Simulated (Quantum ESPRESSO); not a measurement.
# Strain and the band edges of KScSe2 (invented, CuAu-ordered zincblende type)

Aim: how do the band edges of KScSe2 (invented, CuAu-ordered zincblende type) move and split under small strains? The cell was relaxed beforehand at this level; its volume lies 19.0 % under that of the starting entry.

Method: DFT PBE, scalar-relativistic, plane waves, SG15 norm-conserving pseudopotentials, in Quantum ESPRESSO 7.5.

This is a report of a sequence of runs, with most program output left out.

### Step 1. The starting structure

Symmetry: P-4m2, No. 115, tetragonal system. The conventional cell has a = 4.313 Å, b = 4.313 Å, c = 7.647 Å, α = 90.00°, β = 90.00°, γ = 90.00°. Nearest to K lie 4 Se at 3.21 Å. Sc has 4 Se at 2.59 Å nearest. Se has 2 Sc at 2.59 Å and 2 K at 3.21 Å nearest. Farther neighbours and most contacts between anions are not listed.

### Step 2. Ground state

The self-consistent density of the unstrained cell, on which its band runs build.

Input file scf.in:

```
&control
   calculation = 'scf'
   prefix = 'x'
   outdir = './tmp'
   pseudo_dir = './pseudo'
   tprnfor = .true.
   tstress = .true.
/
&system
   ibrav = 0
   nat = 4
   ntyp = 3
   ecutwfc = 60.0
   occupations = 'fixed'
   nbnd = 18
/
&electrons
   conv_thr = 1.0d-12
   mixing_beta = 0.7
   electron_maxstep = 100
/
ATOMIC_SPECIES
 K      39.0983  K.upf
 Sc     44.9559  Sc.upf
 Se     78.9710  Se.upf
CELL_PARAMETERS angstrom
     4.312750582    0.000000000    0.000000000
     0.000000000    4.312750582    0.000000000
     0.000000000    0.000000000    7.646644266
ATOMIC_POSITIONS crystal
 K      0.000000000   0.000000000   0.000000000
 Sc     0.500000000   0.500000000   0.500000000
 Se     0.000000000   0.500000000   0.311434223
 Se     0.500000000   0.000000000   0.688565777
K_POINTS automatic
 6 6 4 0 0 0
```

On the command line:

```
> OMP_NUM_THREADS=1 mpirun -n 4 pw.x -nk 4 -in scf.in > scf.out
```

Elapsed: 31 s, on 4 MPI ranks of Arm Neoverse V2, shared host; peak memory 0.12 GiB; 2.1 min of CPU time.

Numbers from this step:

```
free energy                  : -2543.5108 eV
energy per atom              : -635.8777 eV
volume per atom              : 35.56 Å³
pressure                     : 0.001333 GPa
gap on the ground-state mesh : 2.277 eV
```

At this level the gap is 2.28 eV on the k-mesh of the self-consistent run, which can miss the band edges.

### Step 3. Curvature at the band edges

Central differences along 13 directions give the curvature at each extremum. Two step lengths are used, which the caption names.

Input file bands.in:

```
&control
  verbosity = 'high'
   calculation = 'bands'
   prefix = 'x'
   outdir = './tmp'
   pseudo_dir = './pseudo'
/
&system
  nbnd = 26
   ibrav = 0
   nat = 4
   ntyp = 3
   ecutwfc = 60.0
   occupations = 'fixed'
/
&electrons
  diago_full_acc = .true.
  diago_thr_init = 1.0d-9
   conv_thr = 1.0d-12
   mixing_beta = 0.7
   electron_maxstep = 100
/
ATOMIC_SPECIES
 K      39.0983  K.upf
 Sc     44.9559  Sc.upf
 Se     78.9710  Se.upf
CELL_PARAMETERS angstrom
     4.312750582    0.000000000    0.000000000
     0.000000000    4.312750582    0.000000000
     0.000000000    0.000000000    7.646644266
ATOMIC_POSITIONS crystal
 K      0.000000000   0.000000000   0.000000000
 Sc     0.500000000   0.500000000   0.500000000
 Se     0.000000000   0.500000000   0.311434223
 Se     0.500000000   0.000000000   0.688565777
K_POINTS crystal
 212
  -0.500000000 -0.500000000 -0.500000000 1
  -0.472544177 -0.500000000 -0.500000000 1
  -0.500000000 -0.472544177 -0.500000000 1
  -0.500000000 -0.500000000 -0.451319951 1
  -0.480585801 -0.480585801 -0.500000000 1
  -0.480585801 -0.519414199 -0.500000000 1
  -0.480585801 -0.500000000 -0.465578007 1
  -0.480585801 -0.500000000 -0.534421993 1
      [... 204 more points cut here ...]
```

On the command line:

```
> OMP_NUM_THREADS=1 mpirun -n 4 pw.x -nk 4 -in bands.in > bands.out
```

Wall time 3 min (4 MPI ranks); peak memory 0.08 GiB.

This step gave:

| Quantity | Value |
| --- | --- |
| gap | 2.277 eV |
| least direct gap at the extrema | 2.509 eV |

Principal masses from central differences at 0.008 and 0.03 1/Å; none where several bands meet, where no mass tensor could be fitted or where the gap at the point is too small for a parabola; 0.04 and 0.08 1/Å away from Γ, extrapolated to zero step, since the plane-wave count jumps with k. Band extrema:

| band | point | k1 | k2 | k3 | valleys in the zone | degeneracy | E - E_VBM (eV) | direct gap there (eV) | m1 (m_e) | m2 (m_e) | m3 (m_e) | DOS mass of one valley (m_e) | conductivity mass (m_e) | non-parabolicity (1/eV) |
| --- | --- | --- | --- | --- | --- | --- | --- | --- | --- | --- | --- | --- | --- | --- |
| conduction | A | -0.5 | -0.5 | -0.5 | 1 | 2 | 2.277 | 2.792 | - | - | - | - | - | - |
| conduction | Z | 0 | 0 | -0.5 | 1 | 1 | 2.62 | 2.634 | 3.1 | 3.1 | 4.85 | 3.6 | 3.52 | - |
| valence | Γ | 0 | 0 | 0 | 1 | 2 | 0 | 2.708 | - | - | - | - | - | - |
| valence | M | -0.5 | -0.5 | 0 | 1 | 1 | -0.23 | 2.509 | 0.972 | 24.7 | 24.7 | 8.4 | 2.7 | - |

The refined gap is 2.277 eV, within a few meV of the value on the ground-state mesh.

### Step 4. Ground state of the strained cell: uniform, +1 %

Uniform scaling of the cell gives the volume potentials and the stiffness against it.

The cell differs from the one that the last finished run ended in (a 4.313 → 4.356 Å, b 4.313 → 4.356 Å, c 7.647 → 7.723 Å).

Input file relax.in:

```
&control
   calculation = 'relax'
   prefix = 'x'
   outdir = './tmp'
   pseudo_dir = './pseudo'
   tprnfor = .true.
   tstress = .true.
   forc_conv_thr = 1.5d-04
   etot_conv_thr = 1.0d-06
   nstep = 40
/
&system
   ibrav = 0
   nat = 4
   ntyp = 3
   ecutwfc = 60.0
   occupations = 'fixed'
   nbnd = 18
/
&electrons
   conv_thr = 1.0d-10
   mixing_beta = 0.7
   electron_maxstep = 100
/
&ions
/
ATOMIC_SPECIES
 K      39.0983  K.upf
 Sc     44.9559  Sc.upf
 Se     78.9710  Se.upf
CELL_PARAMETERS angstrom
     4.355878088    0.000000000    0.000000000
     0.000000000    4.355878088    0.000000000
     0.000000000    0.000000000    7.723110709
ATOMIC_POSITIONS crystal
 K      0.000000000   0.000000000   0.000000000
 Sc     0.500000000   0.500000000   0.500000000
 Se     0.000000000   0.500000000   0.311434223
 Se     0.500000000   0.000000000   0.688565777
K_POINTS automatic
 4 4 4 0 0 0
```

On the command line:

```
> OMP_NUM_THREADS=1 mpirun -n 4 pw.x -nk 4 -in relax.in > relax.out
```

Wall time 74 s (4 MPI ranks); peak memory 0.14 GiB.

Step by step:

```
step  energy less that of the first step (eV)  largest force (eV/Å)
   1                                   0.0000                0.1324
   2                                  -0.0007                0.1149
   3                                  -0.0013                0.0956
   4                                  -0.0020                0.0667
   5                                  -0.0026                0.0233
   6                                  -0.0027                0.0000
   7                                  -0.0027                0.0000
```

The atoms that moved most (Å):

```
atom     dx     dy      dz  length
 Se3  0.000  0.000   0.021   0.021
 Se4  0.000  0.000  -0.021   0.021
```

The relaxed structure:

```cif
data_structure
_symmetry_space_group_name_H-M 'P 1'
_symmetry_Int_Tables_number 1
_cell_length_a 4.3559
_cell_length_b 4.3559
_cell_length_c 7.7231
_cell_angle_alpha 90.000
_cell_angle_beta 90.000
_cell_angle_gamma 90.000
_cell_volume 146.54
loop_
_atom_site_label
_atom_site_type_symbol
_atom_site_fract_x
_atom_site_fract_y
_atom_site_fract_z
_atom_site_occupancy
K1 K 0.00000 0.00000 0.00000 1
Sc2 Sc 0.50000 0.50000 0.50000 1
Se3 Se 0.00000 0.50000 0.31410 1
Se4 Se 0.50000 0.00000 0.68590 1
```

A gap read on the k-mesh alone can miss the band edges.

### Step 5. Strained cell: uniform, +1 %

The levels at the band extrema in this cell.

Input file bands.in:

```
&control
  verbosity = 'high'
   calculation = 'bands'
   prefix = 'x'
   outdir = './tmp'
   pseudo_dir = './pseudo'
/
&system
  nbnd = 24
   ibrav = 0
   nat = 4
   ntyp = 3
   ecutwfc = 60.0
   occupations = 'fixed'
/
&electrons
  diago_full_acc = .true.
  diago_thr_init = 1.0d-9
   conv_thr = 1.0d-10
   mixing_beta = 0.7
   electron_maxstep = 100
/
ATOMIC_SPECIES
 K      39.0983  K.upf
 Sc     44.9559  Sc.upf
 Se     78.9710  Se.upf
CELL_PARAMETERS angstrom
     4.355878088    0.000000000    0.000000000
     0.000000000    4.355878088    0.000000000
     0.000000000    0.000000000    7.723110709
ATOMIC_POSITIONS crystal
 K      0.000000000   0.000000000   0.000000000
 Sc     0.500000000   0.500000000   0.500000000
 Se     0.000000000   0.500000000   0.314100506
 Se     0.500000000   0.000000000   0.685899494
K_POINTS crystal
 3
   0.500000000  0.500000000  0.500000000 1
   0.000000000  0.000000000  0.500000000 1
   0.000000000  0.000000000  0.000000000 1
```

On the command line:

```
> OMP_NUM_THREADS=1 mpirun -n 4 pw.x -nk 4 -in bands.in > bands.out
```

Wall time 4.1 s (4 MPI ranks); peak memory 0.14 GiB.

From the highest filled level of the list; bands 1 to 16 are filled. Levels at the listed points:

```
 k1   k2   k3  band 14 (eV)  band 15 (eV)  band 16 (eV)  band 17 (eV)  band 18 (eV)  band 19 (eV)
0.5  0.5  0.5       -0.7055       -0.7055       -0.4659         2.263         2.263         2.849
  0    0  0.5        -1.248       -0.0113       -0.0113         2.588         2.841         3.087
  0    0    0         -1.15             0             0         2.647         2.773          2.84
```

### Step 6. Ground state of the strained cell: uniform, -1 %

The opposite sign, so that central differences cancel the even orders.

The cell differs from the one that the last finished run ended in (a 4.356 → 4.270 Å, b 4.356 → 4.270 Å, c 7.723 → 7.570 Å).

relax.in: that of step 4 with these lines changed.

```diff
@@ -31,5 +31,5 @@
 CELL_PARAMETERS angstrom
-     4.355878088    0.000000000    0.000000000
-     0.000000000    4.355878088    0.000000000
-     0.000000000    0.000000000    7.723110709
+     4.269623076    0.000000000    0.000000000
+     0.000000000    4.269623076    0.000000000
+     0.000000000    0.000000000    7.570177823
 ATOMIC_POSITIONS crystal
```

On the command line:

```
> OMP_NUM_THREADS=1 mpirun -n 4 pw.x -nk 4 -in relax.in > relax.out
```

The job ended after 56 s (4 MPI ranks; peak memory 0.14 GiB; 3.7 min of CPU time).

Step by step:

```
step  energy less that of the first step (eV)  largest force (eV/Å)
   1                                   0.0000                0.1465
   2                                  -0.0008                0.1243
   3                                  -0.0016                0.0999
   4                                  -0.0024                0.0633
   5                                  -0.0029                0.0083
   6                                  -0.0029                0.0000
```

The atoms that moved most (Å):

```csv
atom,dx,dy,dz,length
Se4,0.000,0.000,0.020,0.020
Se3,0.000,0.000,-0.020,0.020
```

Final coordinates:

```
CELL_PARAMETERS angstrom
4.26962 0.00000 0.00000
0.00000 4.26962 0.00000
0.00000 0.00000 7.57018
ATOMIC_POSITIONS crystal
K 0.00000 0.00000 0.00000
Sc 0.50000 0.50000 0.50000
Se 0.00000 0.50000 0.30880
Se 0.50000 0.00000 0.69120
```

The relaxation ends 0.7 meV an atom lower, with a largest force of 1.0e-5 eV/Å.

### Step 7. Strained cell: uniform, -1 %

bands.in: that of step 5 with these lines changed.

```diff
@@ -27,5 +27,5 @@
 CELL_PARAMETERS angstrom
-     4.355878088    0.000000000    0.000000000
-     0.000000000    4.355878088    0.000000000
-     0.000000000    0.000000000    7.723110709
+     4.269623076    0.000000000    0.000000000
+     0.000000000    4.269623076    0.000000000
+     0.000000000    0.000000000    7.570177823
 ATOMIC_POSITIONS crystal
@@ -33,4 +33,4 @@
  Sc     0.500000000   0.500000000   0.500000000
- Se     0.000000000   0.500000000   0.314100506
- Se     0.500000000   0.000000000   0.685899494
+ Se     0.000000000   0.500000000   0.308804707
+ Se     0.500000000   0.000000000   0.691195293
 K_POINTS crystal
```

On the command line:

```
> OMP_NUM_THREADS=1 mpirun -n 4 pw.x -nk 4 -in bands.in > bands.out
```

Wall time 3.3 s (4 MPI ranks); peak memory 0.14 GiB; 13 s of CPU time.

From the highest filled level of the list; bands 1 to 16 are filled. Levels at the listed points:

```
 k1   k2   k3  band 14 (eV)  band 15 (eV)  band 16 (eV)  band 17 (eV)  band 18 (eV)  band 19 (eV)
0.5  0.5  0.5        -0.734        -0.734       -0.5667         2.289         2.289         3.013
  0    0  0.5        -1.244       -0.0177       -0.0177         2.649         2.948         3.161
  0    0    0        -1.188             0             0         2.757         2.894         2.947
```

### Step 8. Ground state of the strained cell: along x, +1 %

A stretch along x gives the potentials and stresses for that axis.

The cell differs from the one that the last finished run ended in (a 4.270 → 4.356 Å, b 4.270 → 4.313 Å, c 7.570 → 7.647 Å).

relax.in: that of step 6 with these lines changed.

```diff
@@ -31,5 +31,5 @@
 CELL_PARAMETERS angstrom
-     4.269623076    0.000000000    0.000000000
-     0.000000000    4.269623076    0.000000000
-     0.000000000    0.000000000    7.570177823
+     4.355878088    0.000000000    0.000000000
+     0.000000000    4.312750582    0.000000000
+     0.000000000    0.000000000    7.646644266
 ATOMIC_POSITIONS crystal
```

On the command line:

```
> OMP_NUM_THREADS=1 mpirun -n 4 pw.x -nk 4 -in relax.in > relax.out
```

Wall time 2.4 min (4 MPI ranks); peak memory 0.14 GiB; 9.5 min of CPU time.

Step by step:

```csv
step,energy less that of the first step (eV),largest force (eV/Å)
1,0.0000,0.1104
2,-0.0004,0.0873
3,-0.0008,0.0629
4,-0.0010,0.0280
5,-0.0010,0.0171
6,-0.0011,0.0178
7,-0.0011,0.0116
8,-0.0011,0.0038
```

The atoms that moved most (Å):

| atom | dx | dy | dz | length |
| --- | --- | --- | --- | --- |
| Se3 | 0.000 | 0.000 | 0.013 | 0.013 |
| Sc2 | 0.000 | 0.000 | -0.007 | 0.007 |

The relaxed structure:

```xyz
4
Lattice="4.3559 0.0000 0.0000 0.0000 4.3128 0.0000 0.0000 0.0000 7.6466" Properties=species:S:1:pos:R:3 pbc="T T T"
K     0.0000    0.0000   -0.0037
Sc    2.1779    2.1564    3.8165
Se    0.0000    2.1564    2.3946
Se    2.1779    0.0000    5.2626
```

The relaxation ends 0.3 meV an atom lower, with a largest force of 0.0038 eV/Å.

### Step 9. Strained cell: along x, +1 %

bands.in: that of step 7 with these lines changed.

```diff
@@ -27,10 +27,10 @@
 CELL_PARAMETERS angstrom
-     4.269623076    0.000000000    0.000000000
-     0.000000000    4.269623076    0.000000000
-     0.000000000    0.000000000    7.570177823
+     4.355878088    0.000000000    0.000000000
+     0.000000000    4.312750582    0.000000000
+     0.000000000    0.000000000    7.646644266
 ATOMIC_POSITIONS crystal
- K      0.000000000   0.000000000   0.000000000
- Sc     0.500000000   0.500000000   0.500000000
- Se     0.000000000   0.500000000   0.308804707
- Se     0.500000000   0.000000000   0.691195293
+ K      0.000000000   0.000000000  -0.000477840
+ Sc     0.500000000   0.500000000   0.499102538
+ Se     0.000000000   0.500000000   0.313151738
+ Se     0.500000000   0.000000000   0.688223564
 K_POINTS crystal
```

On the command line:

```
> OMP_NUM_THREADS=1 mpirun -n 4 pw.x -nk 4 -in bands.in > bands.out
```

Wall time 5.1 s (4 MPI ranks); peak memory 0.14 GiB; 20 s of CPU time.

From the highest filled level of the list; bands 1 to 16 are filled. Levels at the listed points:

```csv
k1,k2,k3,band 14 (eV),band 15 (eV),band 16 (eV),band 17 (eV),band 18 (eV),band 19 (eV)
0.5,0.5,0.5,-0.7528,-0.7202,-0.5183,2.238,2.249,2.86
0,0,0.5,-1.264,-0.0799,-0.0131,2.582,2.844,3.111
0,0,0,-1.185,-0.0669,0,2.659,2.8,2.843
```

### Step 10. Ground state of the strained cell: along x, -1 %

The cell differs from the one that the last finished run ended in (a 4.356 → 4.270 Å).

relax.in: that of step 8 with these lines changed.

```diff
@@ -31,3 +31,3 @@
 CELL_PARAMETERS angstrom
-     4.355878088    0.000000000    0.000000000
+     4.269623076    0.000000000    0.000000000
      0.000000000    4.312750582    0.000000000
```

On the command line:

```
> OMP_NUM_THREADS=1 mpirun -n 4 pw.x -nk 4 -in relax.in > relax.out
```

Wall time 2.4 min (4 MPI ranks); peak memory 0.14 GiB; 9.4 min of CPU time.

Step by step:

```csv
step,energy less that of the first step (eV),largest force (eV/Å)
1,0.0000,0.1222
2,-0.0005,0.0940
3,-0.0009,0.0645
4,-0.0011,0.0226
5,-0.0012,0.0180
6,-0.0012,0.0185
7,-0.0012,0.0098
8,-0.0012,0.0038
```

The atoms that moved most (Å):

| atom | dx | dy | dz | length |
| --- | --- | --- | --- | --- |
| Se3 | 0.000 | 0.000 | -0.013 | 0.013 |
| Sc2 | 0.000 | 0.000 | 0.007 | 0.007 |

Final coordinates:

```
CELL_PARAMETERS angstrom
4.26962 0.00000 0.00000
0.00000 4.31275 0.00000
0.00000 0.00000 7.64664
ATOMIC_POSITIONS crystal
K 0.00000 0.00000 0.00050
Sc 0.50000 0.50000 0.50089
Se 0.00000 0.50000 0.30969
Se 0.50000 0.00000 0.68892
```

The relaxation ends 0.3 meV an atom lower, with a largest force of 0.0038 eV/Å.

### Step 11. Strained cell: along x, -1 %

bands.in: that of step 9 with these lines changed.

```diff
@@ -27,3 +27,3 @@
 CELL_PARAMETERS angstrom
-     4.355878088    0.000000000    0.000000000
+     4.269623076    0.000000000    0.000000000
      0.000000000    4.312750582    0.000000000
@@ -31,6 +31,6 @@
 ATOMIC_POSITIONS crystal
- K      0.000000000   0.000000000  -0.000477840
- Sc     0.500000000   0.500000000   0.499102538
- Se     0.000000000   0.500000000   0.313151738
- Se     0.500000000   0.000000000   0.688223564
+ K      0.000000000   0.000000000   0.000498374
+ Sc     0.500000000   0.500000000   0.500888828
+ Se     0.000000000   0.500000000   0.309690697
+ Se     0.500000000   0.000000000   0.688922101
 K_POINTS crystal
```

On the command line:

```
> OMP_NUM_THREADS=1 mpirun -n 4 pw.x -nk 4 -in bands.in > bands.out
```

Wall time 4.1 s (4 MPI ranks); peak memory 0.14 GiB; 16 s of CPU time.

From the highest filled level of the list; bands 1 to 16 are filled. Levels at the listed points:

```csv
k1,k2,k3,band 14 (eV),band 15 (eV),band 16 (eV),band 17 (eV),band 18 (eV),band 19 (eV)
0.5,0.5,0.5,-0.7891,-0.756,-0.5816,2.236,2.247,2.925
0,0,0.5,-1.261,-0.0844,-0.0154,2.587,2.875,3.077
0,0,0,-1.22,-0.069,0,2.684,2.789,2.874
```

### Step 12. Ground state of the strained cell: along z, +1 %

A stretch along z gives the potentials and stresses for that axis.

The cell differs from the one that the last finished run ended in (a 4.270 → 4.313 Å, c 7.647 → 7.723 Å).

relax.in: that of step 10 with these lines changed.

```diff
@@ -31,5 +31,5 @@
 CELL_PARAMETERS angstrom
-     4.269623076    0.000000000    0.000000000
+     4.312750582    0.000000000    0.000000000
      0.000000000    4.312750582    0.000000000
-     0.000000000    0.000000000    7.646644266
+     0.000000000    0.000000000    7.723110709
 ATOMIC_POSITIONS crystal
```

On the command line:

```
> OMP_NUM_THREADS=1 mpirun -n 4 pw.x -nk 4 -in relax.in > relax.out
```

It took 78 s on 4 MPI ranks; peak memory 0.14 GiB.

### Step 13. Strained cell: along z, +1 %

bands.in: that of step 11 with these lines changed.

```diff
@@ -27,10 +27,10 @@
 CELL_PARAMETERS angstrom
-     4.269623076    0.000000000    0.000000000
+     4.312750582    0.000000000    0.000000000
      0.000000000    4.312750582    0.000000000
-     0.000000000    0.000000000    7.646644266
+     0.000000000    0.000000000    7.723110709
 ATOMIC_POSITIONS crystal
- K      0.000000000   0.000000000   0.000498374
- Sc     0.500000000   0.500000000   0.500888828
- Se     0.000000000   0.500000000   0.309690697
- Se     0.500000000   0.000000000   0.688922101
+ K      0.000000000   0.000000000   0.000000000
+ Sc     0.500000000   0.500000000   0.500000000
+ Se     0.000000000   0.500000000   0.312085342
+ Se     0.500000000   0.000000000   0.687914658
 K_POINTS crystal
```

On the command line:

```
> OMP_NUM_THREADS=1 mpirun -n 4 pw.x -nk 4 -in bands.in > bands.out
```

Wall time 4.5 s (4 MPI ranks); peak memory 0.14 GiB; 18 s of CPU time.

From the highest filled level of the list; bands 1 to 16 are filled. Levels at the listed points:

```csv
k1,k2,k3,band 14 (eV),band 15 (eV),band 16 (eV),band 17 (eV),band 18 (eV),band 19 (eV)
0.5,0.5,0.5,-0.74,-0.74,-0.5262,2.264,2.264,2.916
0,0,0.5,-1.246,-0.0134,-0.0134,2.598,2.873,3.059
0,0,0,-1.184,0,0,2.681,2.759,2.872
```

(Part 1 of 2 ends here.)

[Launcher and loader lines and one remark on files are left out of these logs.]

[Logs are printed without paths, hosts, clocks, repeated set-up lines and the standing remarks that a program may print on its own settings, such as how far it seeks lower states.]

[Hosts, paths, dates, database ids (printed as entryN), source tags and the programs' standing remarks are cut or masked in the printed files.]
